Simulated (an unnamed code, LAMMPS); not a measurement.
# Liquid K2CO3 at 1100 K (192 atoms): from LDA to hybrid functionals, part 2 of 4

Wanted: a ladder of functionals for liquid K2CO3 at 1100 K (192 atoms) at one geometry.

unnamed code; Kohn-Sham DFT, PBE, PAW (set soft_2), plane waves.

The cell: 32 C, 96 O and 64 K. The starting topology of bonds comes from the classical model. Sampling is at Γ alone, for a cell whose shortest periodic width is 16 Å.

So far. Step 3 (Plane-wave single point): The r.m.s. force component of 2.3 eV/Å and the pressure of 4.0 GPa set the scale for the differences below.

### Step 4. Functional HSE06

HSE06 mixes in a quarter of exact exchange at short range, which counters self-interaction, at a higher cost.

This step: Kohn-Sham DFT, HSE06, PAW (set soft_2), plane waves (unnamed code).

input.yaml reads:

```yaml
crystal:
  lattice:
    - [15.61726, 0.0, 0.0]
    - [0.0, 15.61726, 0.0]
    - [0.0, 0.0, 15.61726]
  atoms:
    [... the 192 atom lines of step 3 ...]
kpoints:
  mp_grid: { grid: [1, 1, 1] }
hamiltonian:
  xc: hse06
scf:
  occupations: { method: fixed }
output:
  forces: true
  stress: true
  populations: true
  dos:
    method: { smearing: { sigma: 0.08 } }
    de: 0.1
    projected: { site_lists: { C: [C], K: [K], O: [O] } }
  eigenvalues: true
```

Command:

```
$ dft run input.yaml --threads 6 --pin off --max-ram 102400MiB --backend cuda --events-out ev --progress --plain --runs-dir out
```

What it wrote:

```text
Warning: output.stress: scf.convergence.dr2_threshold = 1e-7 eV (the SCF's general default) is looser than the 1.6e-9 eV advised for a printed stress (1e-10 eV for each atom of the cell: 192, of which 16 are counted). What an SCF threshold leaves in a stress goes as its square root, and in the free energy as the threshold itself, and one threshold admits the most on a small cell: [...]
Warning: output.stress: scf.exx.energy_threshold = 1e-6 eV is looser than the 1.6e-7 eV advised for a stress under a hybrid functional (1e-8 eV for each atom of the cell: 192, of which 16 are counted). Every SCF of the exchange loop can meet its threshold on dr2 while the loop round them stops early: [...]
[...]
davidson cushion auto → on  (no smearing: the cushion is to keep the highest requested band from converging to the state above it; pin scf.eigensolver.cushion to override)
[...]
GPU FFT provider: cuFFT
GPU libraries: cuBLAS 13.8.2, cuFFT 12.4.0, cuSOLVER 12.3.4
Crystal: 192 atoms, lattice volume = 3809.031 Å³
Basis set: ecut = 420 eV, 74509 PW (Γ), exchange–correlation on 216×216×216 points (8 copies of the dense FFT grid, shifted against one another)
Bands: 832, of which v1, the nominal top of the filled ones, is band 640 counted from 1 (639 counted from 0)
Symmetry: 1 space group operations
[...]
k-points: 1
[...]
GPU buffer pool allocated for 1259712 grid points (all kernels)
[...]
SCF iter   1: F=—  HF=-160976.566124 eV  |F-HF|=—  |Δ(HF+E_count)|=         —  Δρ=2.73e-3  dr2=6.18e-1  ethr=1.77e-3  ⟨swp⟩=14.0  Hψ=5591  notcnv=0  reapply=1
[...]
SCF iter   5: F=—  HF=-160976.562842 eV  |F-HF|=—  |Δ(HF+E_count)|=   1.93e-3  Δρ=1.36e-4  dr2=4.47e-4  ethr=3.43e-8  ⟨swp⟩=4.0  Hψ=4363  notcnv=0
SCF iter   6: F=-160976.563276 eV  HF=-160976.563237 eV  |F-HF|=3.93e-5  |Δ(HF+E_count)|=   3.95e-4  Δρ=6.26e-5  dr2=9.56e-5  ethr=3.43e-8  ⟨swp⟩=4.0  Hψ=2457  notcnv=0
SCF 1 stopped early in 6 iterations: F = -160976.563276 eV  dr2 = 9.56e-5
[...]
GPU FFT provider: cuFFT
GPU libraries: cuBLAS 13.8.2, cuFFT 12.4.0, cuSOLVER 12.3.4
[...]
GPU buffer pool allocated for 1259712 grid points (all kernels)
[...]
Exchange kernel: α = 0.2500, screened, ω = 0.2079 Å⁻¹, Wigner–Seitz truncation, v(0) = 1032.4511 eV·Å³, q-mesh 1×1×1, nearest image of the exchange supercell L = 15.62 Å, pair-density grid 80×80×80, without the augmentation charges, whose exchange is taken in its separable form (sized by the pseudopotential files, [...]
Frozen-core exchange: fock
SCF iter   1: F=—  HF=-161012.412826 eV  |F-HF|=—  |Δ(HF+E_count)|=         —  Δρ=7.24e-3  dr2=1.84e0  ethr=7.47e-8  ⟨swp⟩=14.0  Hψ=7581  notcnv=0  reapply=1
[...]
SCF iter   6: F=—  HF=-161012.183140 eV  |F-HF|=—  |Δ(HF+E_count)|=   1.76e-2  Δρ=4.23e-4  dr2=5.86e-3  ethr=3.36e-8  ⟨swp⟩=6.0  Hψ=3360  notcnv=0
SCF iter   7: F=-161012.181280 eV  HF=-161012.181347 eV  |F-HF|=6.72e-5  |Δ(HF+E_count)|=   1.79e-3  Δρ=6.75e-5  dr2=1.33e-4  ethr=3.36e-8  ⟨swp⟩=4.0  Hψ=2985  notcnv=0
SCF 2 stopped early in 7 iterations: F = -161012.181280 eV  dr2 = 1.33e-4
  Residual-converged pass: ⟨swp⟩=4.0  Hψ=2428  notcnv=0  max |occ|·‖R‖ = 5.3e-6 eV (tolerance 6.7e-6 eV)  dr2=1.34e-4  dr2_onsite=5.68e-6  max |Δocc| = 0.0e0
[...]
hybrid outer 1: dexx = +4.535e-1 eV, tail = 6.32e-4 eV
GPU FFT provider: cuFFT
GPU libraries: cuBLAS 13.8.2, cuFFT 12.4.0, cuSOLVER 12.3.4
GPU buffer pool allocated for 1259712 grid points (all kernels)
[...]
Frozen-core exchange: fock
SCF iter   1: F=—  HF=-161012.177911 eV  |F-HF|=—  |Δ(HF+E_count)|=         —  Δρ=6.64e-5  dr2=1.10e-4  ethr=2.47e-7  ⟨swp⟩=7.0  Hψ=2261  notcnv=0
[...]
SCF iter   5: F=—  HF=-161012.177891 eV  |F-HF|=—  |Δ(HF+E_count)|=   2.21e-7  Δρ=2.11e-6  dr2=1.03e-7  ethr=1.29e-11  ⟨swp⟩=13.0  Hψ=3118  notcnv=0
SCF iter   6: F=-161012.177891 eV  HF=-161012.177891 eV  |F-HF|=1.72e-9  |Δ(HF+E_count)|=   2.76e-8  Δρ=3.44e-7  dr2=4.90e-9  ethr=1.33e-11 (applied; sched 7.86e-12)  ⟨swp⟩=4.0  Hψ=1935  notcnv=0
SCF 3 converged in 6 iterations: F = -161012.177891 eV  dr2 = 4.90e-9
[...]
hybrid outer 2: dexx = +1.377e-5 eV, tail = 7.63e-8 eV, Δε = 3.15e-3 eV (about 4.03e-5 eV left of the loop's levels), ΔF = 1.10e-2 eV/Å (tail 6.67e-4)
the search or the solves at the SCF's close seem to have found levels that the self-consistency loop had missed (the run counts 1). By its estimate they hold under 1e-12 electrons; where the run keeps them, the occupations were computed again with them
hybrid SCF converged: 2 outer / 13 inner (+6 warm-up), last move |dexx| = 1.38e-5 eV, tail = 7.63e-8 eV
Stability not checked: this state was not tested for a lower state beside it, because the functional holds exact exchange (a hybrid, or Hartree-Fock), whose exchange loop this test does not read (fock_operator; see scf.lower_state_search)
Free energy (F): -161012.177892 eV
Frozen-core exchange: fock
[...]
Internal energy: -161012.177892 eV  (E = F + TS)
E sigma→0 (E₀):  -161012.177892 eV
Fermi energy:    2.540439 eV
[...]
Σ components = -161012.177892   (vs F -161012.177892, Δ=-2.91e-11)
--- Forces (eV/Å), atoms counted from 1 ---
  atom   1  C      0.47906510     5.78383225     1.27216731
  atom   2  O      1.37310118    -0.63905822    -1.95050235
  atom   3  O     -6.07303644    -2.41657482     2.98447294
  atom   4  O      4.48657580    -2.60288441    -2.30785158
[...]
atom 192  K      0.13105165    -0.24422455     0.05305176
  max |Σ_I F_I| component: 7.46e-5 eV/Å
--- Stress (GPa, compression-positive) ---
        1.994882       0.426713       0.261895
        0.426713       1.558280      -0.570486
        0.261895      -0.570485       2.102552
  P = ⅓ Tr σ = 1.8852 GPa (18.852 kbar)
--- Band table (eV) ---
[...]
--- Löwdin populations: 192 sites ---
  site symbol       q [e]
     0      C      3.3060
     1      O      6.7636
     2      O      6.6397
[...]
191      K      8.1383
  spilling = 0.008136 (of n_electrons = 1280.000000)
```

The job ended after 3.9 min (1 × NVIDIA H100 80GB HBM3 with 6 threads of AMD EPYC 7R13 (Zen 3), shared host; peak memory 14 GiB).

That memory is the host's; the program planned up to 13.2 GiB on the GPU.

The program notes that the exchange threshold is loose for the stress and the SCF threshold is loose for the stress.

Forces differ from the reference by 426 meV/Å r.m.s., 18 % of their size; the pressure by -2.1 GPa and the gap by +1.5 eV. It took 3.9 min and 19 cycles; the reference's time can't be set against it, since the two runs asked for unlike analyses.

Read from the output:

```yaml
free_energy: -161012.1779 eV
free_energy_per_atom: -838.6051 eV/atom
scf_cycles: 19
pressure: 1.885 GPa
r_m_s_force_component: 2.222 eV/Å
longest_force: 16.87 eV/Å
fermi_energy: 2.54 eV
spacing_of_highest_filled_and_lowest_empty_level: 2.966 eV
spilling_of_the_projection: 0.008136
```

Length of the force by element and coordination:

| element | coordination | atoms | mean length of the force (eV/Å) | spread | least | most |
| --- | --- | --- | --- | --- | --- | --- |
| C | all | 32 | 5.25 | 2.31 | 1.12 | 11.3 |
| K | all | 64 | 0.612 | 0.342 | 0.114 | 1.63 |
| K | 3 | 5 | 0.429 | 0.185 | 0.260 | 0.758 |
| K | 4 | 18 | 0.623 | 0.362 | 0.114 | 1.63 |
| K | 5 | 15 | 0.63 | 0.255 | 0.317 | 1.12 |
| K | 6 | 21 | 0.621 | 0.358 | 0.165 | 1.25 |
| K | 7 | 3 | 0.620 | 0.519 | 0.234 | 1.35 |
| K | 8 | 2 | 0.750 | 0.374 | 0.376 | 1.12 |
| O | all | 96 | 3.32 | 2.70 | 0.784 | 16.9 |
| O | 3 | 13 | 3.77 | 2.16 | 1.21 | 8.30 |
| O | 4 | 41 | 3.50 | 3.52 | 0.784 | 16.9 |
| O | 5 | 34 | 3.16 | 1.73 | 0.911 | 9.49 |
| O | 6 | 8 | 2.39 | 1.44 | 0.977 | 5.66 |

Löwdin charges by element and coordination (they lack the spilled electrons, 0.054 e an atom on average):

| element | coordination | atoms | mean charge (e) | spread | least | most |
| --- | --- | --- | --- | --- | --- | --- |
| C | all | 32 | 0.698 | 0.0198 | 0.639 | 0.739 |
| K | all | 64 | 0.861 | 0.0123 | 0.835 | 0.890 |
| K | 3 | 5 | 0.868 | 0.0107 | 0.854 | 0.880 |
| K | 4 | 18 | 0.867 | 0.0106 | 0.854 | 0.890 |
| K | 5 | 15 | 0.857 | 0.0095 | 0.836 | 0.882 |
| K | 6 | 21 | 0.860 | 0.0109 | 0.844 | 0.886 |
| K | 7 | 3 | 0.845 | 0.0099 | 0.835 | 0.859 |
| K | 8 | 2 | 0.858 | 0.0213 | 0.836 | 0.879 |
| O | all | 96 | -0.698 | 0.043 | -0.782 | -0.581 |
| O | 3 | 13 | -0.685 | 0.0311 | -0.758 | -0.640 |
| O | 4 | 41 | -0.701 | 0.048 | -0.782 | -0.581 |
| O | 5 | 34 | -0.697 | 0.0403 | -0.775 | -0.597 |
| O | 6 | 8 | -0.710 | 0.038 | -0.776 | -0.64 |

Density of states as counts of states in windows of 1 eV (from the Fermi level), total and the larger projections:

| from (eV) | to (eV) | total | O p | K s | C p | O s |
| --- | --- | --- | --- | --- | --- | --- |
| -10 | -9 | 17.3 | 9.6 | 0.5 | 0.1 | 5.0 |
| -9 | -8 | 44.2 | 25.0 | 1.1 | 0.7 | 12.3 |
| -8 | -7 | 98.0 | 62.3 | 1.0 | 20.6 | 10.8 |
| -7 | -6 | 95.6 | 61.6 | 0.8 | 21.0 | 9.8 |
| -6 | -5 | 1.0 | 0.6 | 0.0 | 0.2 | 0.1 |
| -5 | -4 | 0.6 | 0.5 | 0.0 | 0.0 | 0.0 |
| -4 | -3 | 63.2 | 60.3 | 1.2 | 0.1 | 0.1 |
| -3 | -2 | 153.8 | 147.8 | 1.9 | 0.3 | 0.2 |
| -2 | -1 | 62.6 | 61.0 | 0.3 | 0.1 | 0.0 |
| -1 | 0 | 38.4 | 37.7 | 0.1 | 0.0 | 0.0 |
| 0 | 1 | 1.4 | 1.4 | 0.0 | 0.0 | 0.0 |
| 1 | 2 | 0.0 | 0.0 | 0.0 | 0.0 | 0.0 |
| 2 | 3 | 1.4 | 0.1 | 1.0 | 0.0 | 0.2 |
| 3 | 4 | 12.4 | 0.8 | 8.7 | 0.6 | 0.8 |
| 4 | 5 | 35.0 | 3.3 | 20.4 | 2.9 | 1.4 |

The curve was stored every 0.100 eV, coarse against its broadening of 0.08 eV, so these counts are rough.

With fixed occupations the program's Fermi level is the highest filled level; weight inside the gap is the broadening of levels at its edges.

Between -26 and -10 eV lie 574 more states.

The stored curve holds about 1150 of the 1280 electrons; the rest, give or take the few that broadening carries across the Fermi level, lie in deeper levels below its range.

The levels nearest the highest filled one (over half full), pooled over k-points and spins:

| level less the highest filled one (eV) | occupation |
| --- | --- |
| -0.311 | 2 |
| -0.300 | 2 |
| -0.238 | 2 |
| -0.158 | 2 |
| -0.0608 | 2 |
| 0 | 2 |
| 2.97 | 0 |
| 3.40 | 0 |
| 3.52 | 0 |
| 3.71 | 0 |
| 3.78 | 0 |
| 3.82 | 0 |

### Step 5. Functional r2SCAN (500 eV)

The meta-GGA r2SCAN uses the kinetic energy density as well as the density and its gradient. Besides, the cutoff goes from 420 to 500 eV.

This step: Kohn-Sham DFT, r2SCAN, PAW (set soft_2), plane waves (unnamed code).

Edit input.yaml of step 4 so:

```diff
@@ -10,3 +10,3 @@
 hamiltonian:
-  xc: hse06
+  xc: r2scan
 scf:
```

What it wrote:

```text
[...]
GPU FFT provider: cuFFT
GPU libraries: cuBLAS 13.8.2, cuFFT 12.4.0, cuSOLVER 12.3.4
Crystal: 192 atoms, lattice volume = 3809.031 Å³
Basis set: ecut = 500 eV, 96969 PW (Γ), exchange–correlation on 480×480×480 points (64 copies of the dense FFT grid, shifted against one another)
Bands: 832, of which v1, the nominal top of the filled ones, is band 640 counted from 1 (639 counted from 0)
Symmetry: 1 space group operations
[...]
k-points: 1
[...]
GPU buffer pool allocated for 1728000 grid points (all kernels)
[...]
SCF iter   1: F=—  HF=-161416.389704 eV  |F-HF|=—  |Δ(HF+E_count)|=         —  Δρ=7.99e-3  dr2=2.60e0  dr2_τ=1.84e1  ethr=1.77e-3  ⟨swp⟩=5.0  Hψ=2941  notcnv=0  defer=189
[...]
SCF iter  10: F=—  HF=-161419.265083 eV  |F-HF|=—  |Δ(HF+E_count)|=   1.69e-6  Δρ=3.33e-6  dr2=4.10e-7  dr2_τ=5.31e-8  ethr=9.61e-11  ⟨swp⟩=2.0  Hψ=1224  notcnv=0  defer=189
SCF iter  11: F=-161419.265084 eV  HF=-161419.265084 eV  |F-HF|=4.07e-8  |Δ(HF+E_count)|=   1.92e-7  Δρ=7.96e-7  dr2=2.99e-8  dr2_τ=2.70e-9  ethr=7.81e-12  ⟨swp⟩=16.0  Hψ=5854  notcnv=0
SCF 1 converged in 11 iterations: F = -161419.265084 eV  dr2 = 2.99e-8
[...]
SCF converged after 11 iterations
Free energy (F): -161419.265084 eV
[...]
Internal energy: -161419.265084 eV  (E = F + TS)
E sigma→0 (E₀):  -161419.265084 eV
Fermi energy:    3.373635 eV
[...]
Σ components = -161419.265084   (vs F -161419.265084, Δ=0.00e0)
--- Forces (eV/Å), atoms counted from 1 ---
  atom   1  C      0.44889590     5.63967437     1.07802221
  atom   2  O      1.43162954    -0.16842055    -1.99774974
  atom   3  O     -6.37003309    -2.50672253     3.25178142
  atom   4  O      4.80990826    -2.85364288    -2.31960395
[...]
atom 192  K      0.13463814    -0.24098433     0.02347756
  max |Σ_I F_I| component: 3.86e-4 eV/Å
--- Stress (GPa, compression-positive) ---
        2.292352       0.416445       0.278108
        0.416444       1.738877      -0.619315
        0.278108      -0.619315       2.246003
  P = ⅓ Tr σ = 2.0924 GPa (20.924 kbar)
--- Band table (eV) ---
[...]
--- Löwdin populations: 192 sites ---
  site symbol       q [e]
     0      C      3.3135
     1      O      6.7550
     2      O      6.6351
[...]
191      K      8.1432
  spilling = 0.008190 (of n_electrons = 1280.000000)
```

Wall time 9.5 s (1 × NVIDIA H100 80GB HBM3 with 6 threads); peak memory 2 GiB; 16 s of CPU time.

That memory is the host's; the program planned up to 12 GiB on the GPU.

Forces differ from the reference by 234 meV/Å r.m.s., 10 % of their size; the pressure by -1.9 GPa and the gap by +0.51 eV. It took 9.5 s and 11 cycles; the reference's time can't be set against it, since the two runs asked for unlike analyses.

### Step 6. Functional LDA

LDA has no gradient correction and tends to overbind.

This step: Kohn-Sham DFT, LDA, PAW (set soft_2), plane waves (unnamed code).

Edit input.yaml of step 5 so:

```diff
@@ -10,3 +10,3 @@
 hamiltonian:
-  xc: r2scan
+  xc: lda
 scf:
```

What it wrote:

```text
[...]
GPU FFT provider: cuFFT
GPU libraries: cuBLAS 13.8.2, cuFFT 12.4.0, cuSOLVER 12.3.4
Crystal: 192 atoms, lattice volume = 3809.031 Å³
Basis set: ecut = 420 eV, 74509 PW (Γ)
Bands: 832, of which v1, the nominal top of the filled ones, is band 640 counted from 1 (639 counted from 0)
Symmetry: 1 space group operations
[...]
k-points: 1
[...]
GPU buffer pool allocated for 1259712 grid points (all kernels)
[...]
SCF iter   1: F=—  HF=-156893.603309 eV  |F-HF|=—  |Δ(HF+E_count)|=         —  Δρ=9.35e-3  dr2=3.08e0  ethr=1.77e-3  ⟨swp⟩=5.0  Hψ=2932  notcnv=0  defer=189
[...]
SCF iter  10: F=—  HF=-156892.683906 eV  |F-HF|=—  |Δ(HF+E_count)|=   6.28e-7  Δρ=3.49e-6  dr2=4.64e-7  ethr=1.98e-10  ⟨swp⟩=3.0  Hψ=1388  notcnv=0  defer=189
SCF iter  11: F=-156892.683906 eV  HF=-156892.683906 eV  |F-HF|=2.85e-8  |Δ(HF+E_count)|=   1.26e-7  Δρ=9.72e-7  dr2=4.94e-8  ethr=7.81e-12  ⟨swp⟩=17.0  Hψ=5872  notcnv=0
SCF 1 converged in 11 iterations: F = -156892.683906 eV  dr2 = 4.94e-8
[...]
SCF converged after 11 iterations
Free energy (F): -156892.683906 eV
[...]
Internal energy: -156892.683906 eV  (E = F + TS)
E sigma→0 (E₀):  -156892.683906 eV
Fermi energy:    3.317028 eV
[...]
Σ components = -156892.683906   (vs F -156892.683906, Δ=0.00e0)
--- Forces (eV/Å), atoms counted from 1 ---
  atom   1  C      0.45342249     5.56903180     0.94729012
  atom   2  O      1.26439854    -0.35906363    -1.83037734
  atom   3  O     -6.04557400    -2.35518103     3.04250260
  atom   4  O      4.64944453    -2.78649496    -2.11759510
[...]
atom 192  K     -0.00580437    -0.27619971     0.00939346
  max |Σ_I F_I| component: 8.63e-5 eV/Å
--- Stress (GPa, compression-positive) ---
        0.124921       0.425842       0.250124
        0.425842      -0.418934      -0.566516
        0.250124      -0.566516       0.110904
  P = ⅓ Tr σ = -0.0610 GPa (-0.610 kbar)
--- Band table (eV) ---
[...]
--- Löwdin populations: 192 sites ---
  site symbol       q [e]
     0      C      3.3770
     1      O      6.7120
     2      O      6.5912
[...]
191      K      8.1644
  spilling = 0.008823 (of n_electrons = 1280.000000)
```

Wall time 5.6 s (1 × NVIDIA H100 80GB HBM3 with 6 threads); peak memory 1.5 GiB; 9.4 s of CPU time.

That memory is the host's; the program planned up to 9.6 GiB on the GPU.

Forces differ from the reference by 327 meV/Å r.m.s., 14 % of their size; the pressure by -4.1 GPa and the gap by -0.17 eV.

(Continued in part 3 of 4.)

[Logs are printed without paths, hosts, clocks, repeated set-up lines and the standing remarks that a program may print on its own settings, such as how far it seeks lower states.]

[Hosts, paths, dates, database ids (printed as entryN), source tags and the programs' standing remarks are cut or masked in the printed files.]
